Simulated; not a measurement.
## V_C (−1) in a 54-atom cell of SiC (F-43m)

One charge state (−1) of a vacancy in SiC (F-43m), run in a cell of 54 host atoms with 1 C taken out.

Program: an electronic-structure code. Level of theory: plane-wave PAW DFT, r2SCAN; relaxation of all atoms of a defect supercell at fixed charge in a uniform background; PAW set soft_1. Results are calculated unless marked as measured.

## 1. The starting structure

The cell holds 53 atoms: 27 Si and 26 C. Its edges and angles: a = 9.242 Å, b = 9.242 Å, c = 9.242 Å, α = 60.0°, β = 60.0°, γ = 60.0°. It derives from SiC (space group F-43m). Nearest the centre at fractional (0.417, 0.417, 0.417): Si28 at 1.89 Å, Si32 at 1.89 Å, Si44 at 1.89 Å, Si27 at 1.89 Å, C45 at 3.08 Å, C33 at 3.08 Å, C43 at 3.08 Å, C16 at 3.08 Å. The cell carries charge −1.

Known beforehand: the electronic dielectric constant, 7.06, and the static one, 10.43, computed on the host (DFPT, PBEsol, on the r2SCAN cell), and a cell off the functional's own equilibrium shifts the ionic part.

The cell's shortest repeat is 9.2 Å.

The total moment is held at 1 μB.

## 2. Relaxation, r2SCAN

Random displacements of about 0.05 Å break the site symmetry at the start, so that the relaxation can reach a distorted minimum if there is one. Forces are taken on a 2×2×2 shifted mesh. The cell holds 1 electron more than the neutral one, with a uniform background that keeps it neutral on the whole. The electron count is odd, so at least one spin is unpaired; this run locks the moment at 1 μB.

Contents of qm1_M1.relax/input.yaml:

```yaml
crystal:
  lattice:
    - [0.0, 6.53488873, 6.53488873]
    - [6.53488873, 0.0, 6.53488873]
    - [6.53488873, 6.53488873, 0.0]
  atoms:
    - { symbol: Si, position: [0.0, 0.0, 0.0] }
    - { symbol: C, position: [0.08333333, 0.08333333, 0.08333333] }
    - { symbol: Si, position: [0.0, 0.0, 0.33333333] }
    - { symbol: C, position: [0.08333333, 0.08333333, 0.41666667] }
    - { symbol: Si, position: [0.0, 0.0, 0.66666667] }
    - { symbol: C, position: [0.08333333, 0.08333333, 0.75] }
    - { symbol: Si, position: [0.0, 0.33333333, 0.0] }
    - { symbol: C, position: [0.08333333, 0.41666667, 0.08333333] }
    - { symbol: Si, position: [0.0, 0.33333333, 0.33333333] }
    - { symbol: C, position: [0.08333333, 0.41666667, 0.41666667] }
    - { symbol: Si, position: [0.0, 0.33333333, 0.66666667] }
    - { symbol: C, position: [0.08333333, 0.41666667, 0.75] }
    - { symbol: Si, position: [0.0, 0.66666667, 0.0] }
    - { symbol: C, position: [0.08333333, 0.75, 0.08333333] }
    - { symbol: Si, position: [0.0, 0.66666667, 0.33333333] }
    - { symbol: C, position: [0.08333333, 0.75, 0.41666667] }
    - { symbol: Si, position: [0.0, 0.66666667, 0.66666667] }
    - { symbol: C, position: [0.08333333, 0.75, 0.75] }
    - { symbol: Si, position: [0.33333333, 0.0, 0.0] }
    - { symbol: C, position: [0.41666667, 0.08333333, 0.08333333] }
    - { symbol: Si, position: [0.33333333, 0.0, 0.33333333] }
    - { symbol: C, position: [0.41666667, 0.08333333, 0.41666667] }
    - { symbol: Si, position: [0.33333333, 0.0, 0.66666667] }
    - { symbol: C, position: [0.41666667, 0.08333333, 0.75] }
    - { symbol: Si, position: [0.33333333, 0.33333333, 0.0] }
    - { symbol: C, position: [0.41666667, 0.41666667, 0.08333333] }
    - { symbol: Si, position: [0.33333333, 0.33333333, 0.33333333] }
    - { symbol: Si, position: [0.33333333, 0.33333333, 0.66666667] }
    - { symbol: C, position: [0.41666667, 0.41666667, 0.75] }
    - { symbol: Si, position: [0.33333333, 0.66666667, 0.0] }
    - { symbol: C, position: [0.41666667, 0.75, 0.08333333] }
    - { symbol: Si, position: [0.33333333, 0.66666667, 0.33333333] }
    - { symbol: C, position: [0.41666667, 0.75, 0.41666667] }
    - { symbol: Si, position: [0.33333333, 0.66666667, 0.66666667] }
    - { symbol: C, position: [0.41666667, 0.75, 0.75] }
    - { symbol: Si, position: [0.66666667, 0.0, 0.0] }
    - { symbol: C, position: [0.75, 0.08333333, 0.08333333] }
    - { symbol: Si, position: [0.66666667, 0.0, 0.33333333] }
    - { symbol: C, position: [0.75, 0.08333333, 0.41666667] }
    - { symbol: Si, position: [0.66666667, 0.0, 0.66666667] }
    - { symbol: C, position: [0.75, 0.08333333, 0.75] }
    - { symbol: Si, position: [0.66666667, 0.33333333, 0.0] }
    - { symbol: C, position: [0.75, 0.41666667, 0.08333333] }
    - { symbol: Si, position: [0.66666667, 0.33333333, 0.33333333] }
    - { symbol: C, position: [0.75, 0.41666667, 0.41666667] }
    - { symbol: Si, position: [0.66666667, 0.33333333, 0.66666667] }
    - { symbol: C, position: [0.75, 0.41666667, 0.75] }
    - { symbol: Si, position: [0.66666667, 0.66666667, 0.0] }
    - { symbol: C, position: [0.75, 0.75, 0.08333333] }
    - { symbol: Si, position: [0.66666667, 0.66666667, 0.33333333] }
    - { symbol: C, position: [0.75, 0.75, 0.41666667] }
    - { symbol: Si, position: [0.66666667, 0.66666667, 0.66666667] }
    - { symbol: C, position: [0.75, 0.75, 0.75] }
  host:
    repeats: [3, 3, 3]
    atoms:
      - { symbol: Si, position: [0.0, 0.0, 0.0] }
      - { symbol: C, position: [0.25, 0.25, 0.25] }
total_charge: -1
basis:
  ecutwfc: 500
  xc_grid: 2
hamiltonian:
  xc: r2scan
  pseudopotentials: { kind: paw, paw: { folder: soft_1 } }
kpoints:
  mp_grid: { grid: [2, 2, 2], shift: [0.5, 0.5, 0.5] }
magnetization:
  spin_polarized: true
  initial_magnetization: 1
  spin_locking: { lock_magnetization: hard }
scf:
  occupations: { method: fixed }
  max_iter: 100
output:
  forces: true
  charged_corrections:
    epsilon: 7.06
    static_epsilon: 10.43
    defect_position: [0.416667, 0.416667, 0.416667]
relax:
  f_tol: 0.02
  max_steps: 80
  random_displacement: { amplitude: 0.05, seed: 212 }
checkpoint:
  write: "../qm1_M1.relax.run"
  compress: false
  write_wavefunctions: true
  write_every: 100000
```

Command:

```sh
> dft run input.yaml --threads 4 --pin off --max-ram 7536MiB --backend cpu --events-out ev --progress --plain --runs-dir out
```

Numbers of over 12 decimals in the logs are rounded to 6 here.

Log:

```text
[... repeated set-up lines and file paths are left out, and long positions are rounded to six places ...]
Warning: This run holds its total moment fixed (magnetization.spin_locking.lock_magnetization: hard) and mixes its density by anderson or broyden (scf.mixing.algorithm, typed or taken by auto). [...]
Engine: dft, x86_64-unknown-linux-gnu
Pseudopotentials: kind: paw
Pseudopotential: Si, paw, valence charge 4, recommended cutoff 500 eV (meta_gga), soft_1/Si.paw
Pseudopotential: C, paw, valence charge 4, recommended cutoff 500 eV (meta_gga), soft_1/C.paw
Functional definition: r2SCAN
  parameter k0 = 0.174
  parameter k1 = 0.065
  parameter a1 = 4.9479
  exchange = r2scan_x(k0 = k0, k1 = k1, a1 = a1)
  correlation = r2scan_c
Crystal: 53 atoms, lattice volume = 558.142 Å³
Basis set: ecut = 500 eV, 14163 PW (Γ), exchange–correlation on 144×144×144 points (8 copies of the dense FFT grid, shifted against one another)
Bands: 160, of which v1, the nominal top of the filled ones, is band 107 counted from 1 (106 counted from 0)
Symmetry: 1 space group operations
k-points: 4 of 8 (time reversal used)
Non-local potential: Si, projectors of the file, l = 0: 2, l = 1: 2, l = 2: 1
Non-local potential: C, projectors of the file, l = 0: 2, l = 1: 2, l = 2: 1
PAW form: soft (Blöchl's): semilocal exchange-correlation on the pseudo side does not see the compensation charge
PAW frozen core: Si, regenerated for the run's functional (the file was generated under x = pbe(κ = 0.804, μ = 0.219515), c = pbe(β = 0.066725))
PAW frozen core: C, regenerated for the run's functional (the file was generated under x = pbe(κ = 0.804, μ = 0.219515), c = pbe(β = 0.066725))
PAW one-centre angular grid: Si, 302 points (default); XC on 160 Gauss nodes
PAW one-centre angular grid: C, 302 points (default); XC on 219 of its mesh's 2255 points in the sphere
Initial density: superposition of atomic densities (chi_scale 0.1, normalization cell)
Starting moments: Σ|m| = 1 μB on 53 of 53 sites
Initial wavefunctions: pseudopotential atomic-orbital guess
Functional: x = r2scan, c = r2scan; τ floored in thin density (d = 2e-4 eV/Å³)
SCF iter   1: F=—  HF=-23830.341946 eV  |F-HF|=—  |Δ(HF+E_count)|=         —  Δρ=7.03e-2 (↑6.92e-2 ↓7.03e-2)  dr2=1.37e2  dr2_τ=3.62e0  dr2_m=9.32e-3  M=1.000 μB ∫|m|=1.000 μB  β_m=1.20  ethr=3.10e-3  ⟨swp⟩=5.0  Hψ=4480  notcnv=0  defer=404
preconditioner: auto → Resta (q_TF=auto, 2.324 Å⁻¹)  ε∞=3.9  [insulator: Δε(μ)=0.014 eV  Ē_g=13.484 eV  n_scr=112 (ndim 8)  ℏωp=22.9 eV  f_vac=0.000  ε∞_Penn≈3.9]
spin=Collinear: Resta preconditioning applied to the charge; magnetization (m = ρ↑ − ρ↓) channel mixes plain (no charge-response kernel on spin).
[...]
Spin contamination: 0.0147 ħ² per cell (⟨S²⟩ above its minimum at these occupations)
Per-site moments (μB) at R_I (Å): [(0.000355788, 0.778049), (-0.000112853, 0.777234), (0.00792783, 0.777124), [... 50 left out ...]
Free energy (F): -23797.911648 eV
Harris-Foulkes:  -23797.911647 eV  (|F-HF|=9.66e-7)
Internal energy: -23797.911648 eV  (E = F + TS)
E sigma→0 (E₀):  -23797.911648 eV
Fermi energy:    11.356413 (↑ 11.382326, ↓ 11.004294) eV
--- Per-component energies (eV) ---
  E_band       = 665.346458
  E_kinetic    = 3527.311486
  E_local      = -2569.503266  (includes V_loc(G=0)·N_el)
  E_nonlocal   = 1168.177183
  E_hartree    = 881.868944
  E_xc         = -2697.266529
  E_vxc        = -3124.627612  (∫ρ·V_xc dr)
  E_paw        = -16636.050161  (= ΣΔE_a)
  E_vpaw       = -245.111693  (= ΣTr[D̂ρ^β])
  E_aug_tail   = 0.000398  (compensation charges beyond the density's cutoff)
  E_vtau       = 145.361948  (kinetic-family band-sum trace: ∫τ·v_τ [+ j·A + Jᵃ·Aᵃ] dr)
  E_ewald      = -7469.741890
  E_core_change = -2.707815  (= ΣΔE_core)
  E_smearing   = -0.000000  (= −TS)
  E_closure    = -0.000000  (closes the sum)
  E_deformation_potential = -17.859056  (in the stress; not in F)
  Σ components = -23797.911648   (vs F -23797.911648, Δ=0.00e0)
--- Forces (eV/Å), atoms counted from 1 ---
  atom   1  Si    -0.00021128    -0.00828867     0.00189200
  atom   2  C     -0.00305566     0.00099896     0.00253980
  [... 9 atoms left out ...]
  atom  12  C      0.01530183     0.00862796    -0.01505879
  [... 3 atoms left out ...]
  atom  16  C     -0.00207979    -0.00484176    -0.00695183
  [... 10 atoms left out ...]
  atom  27  Si    -0.04804238     0.02945888    -0.00932820
  atom  28  Si     0.03042021    -0.02185035    -0.00240610
  atom  29  C      0.00882434     0.01658773     0.00612305
  [... 2 atoms left out ...]
  atom  32  Si     0.05066368     0.02965802     0.02741084
  atom  33  C      0.00498160    -0.00707127     0.01425836
  [... 5 atoms left out ...]
  atom  39  C     -0.00036268     0.01244833    -0.00499915
  [... 4 atoms left out ...]
  atom  44  Si    -0.04133922    -0.02957202     0.00036905
  atom  45  C      0.00385565    -0.00806129     0.00376351
  [... 8 atoms left out ...]
  max |Σ_I F_I| component: 1.41e-3 eV/Å
--- Charged-cell corrections in eV (Makov–Payne, q = -1.000 e, ε = 10.430) ---
  F (periodic)     = -23797.911648  (uncorrected; the corrections below are reported, never added to it)
  E_corr1          = +0.242156  (monopole, q²α_M/2εL)
  F Makov-Payne    = -23797.669492  (F + E_corr1; no measured alignment; for a localised charge, not one spread in a band: unchecked)
  no potential alignment in this run, which stands beside a crystal: run the host's input off dft write-host-input, and read the two finished runs by dft place-levels (neither reads a slab, a wire or a sheet, whose cell leaves a vacuum)
--- Band table (eV; the first three rows and the last of 8) ---
  k-point 0 ↑: bands = ["-6.7921", "-5.7071", "-5.0557", "-5.0324", [... 152 left out ...] "17.7603", "17.8130", "17.8858", "18.2602"]
  k-point 1 ↑: bands = ["-6.4374", "-6.0561", "-5.6887", "-5.3823", [... 152 left out ...] "17.7669", "17.8479", "17.9578", "17.9940"]
  [... further k-points left out ...]
End of that report.
Error: SIGTERM received: cancelled by the caller after 5 completed SCF iterations
[key lines of the parts left out:]
Magnetization: 1.0000 μB (107.0000 up, 106.0000 down)
```

Elapsed: 16 min, on 4 threads of Intel Xeon Platinum 8175M at 2.50GHz (Skylake/Cascade Lake), shared host; peak memory 2.6 GiB.

The run was cut off at the time limit before the relaxation met all its tests.

The program's message: “Error: SIGTERM received: cancelled by the caller after 5 completed SCF iterations”

[Logs are printed without paths, hosts, clocks, repeated set-up lines and the standing remarks that a program may print on its own settings, such as how far it seeks lower states.]

[Hosts, paths, dates, database ids (printed as entryN), source tags and the programs' standing remarks are cut or masked in the printed files.]

[A defect's name tells the site on which it was built; relaxed atoms can leave that site.]

[For some hosts the program warned that the k-mesh of the response run may be too coarse for force constants and the static dielectric constant; such warnings are not shown here.]
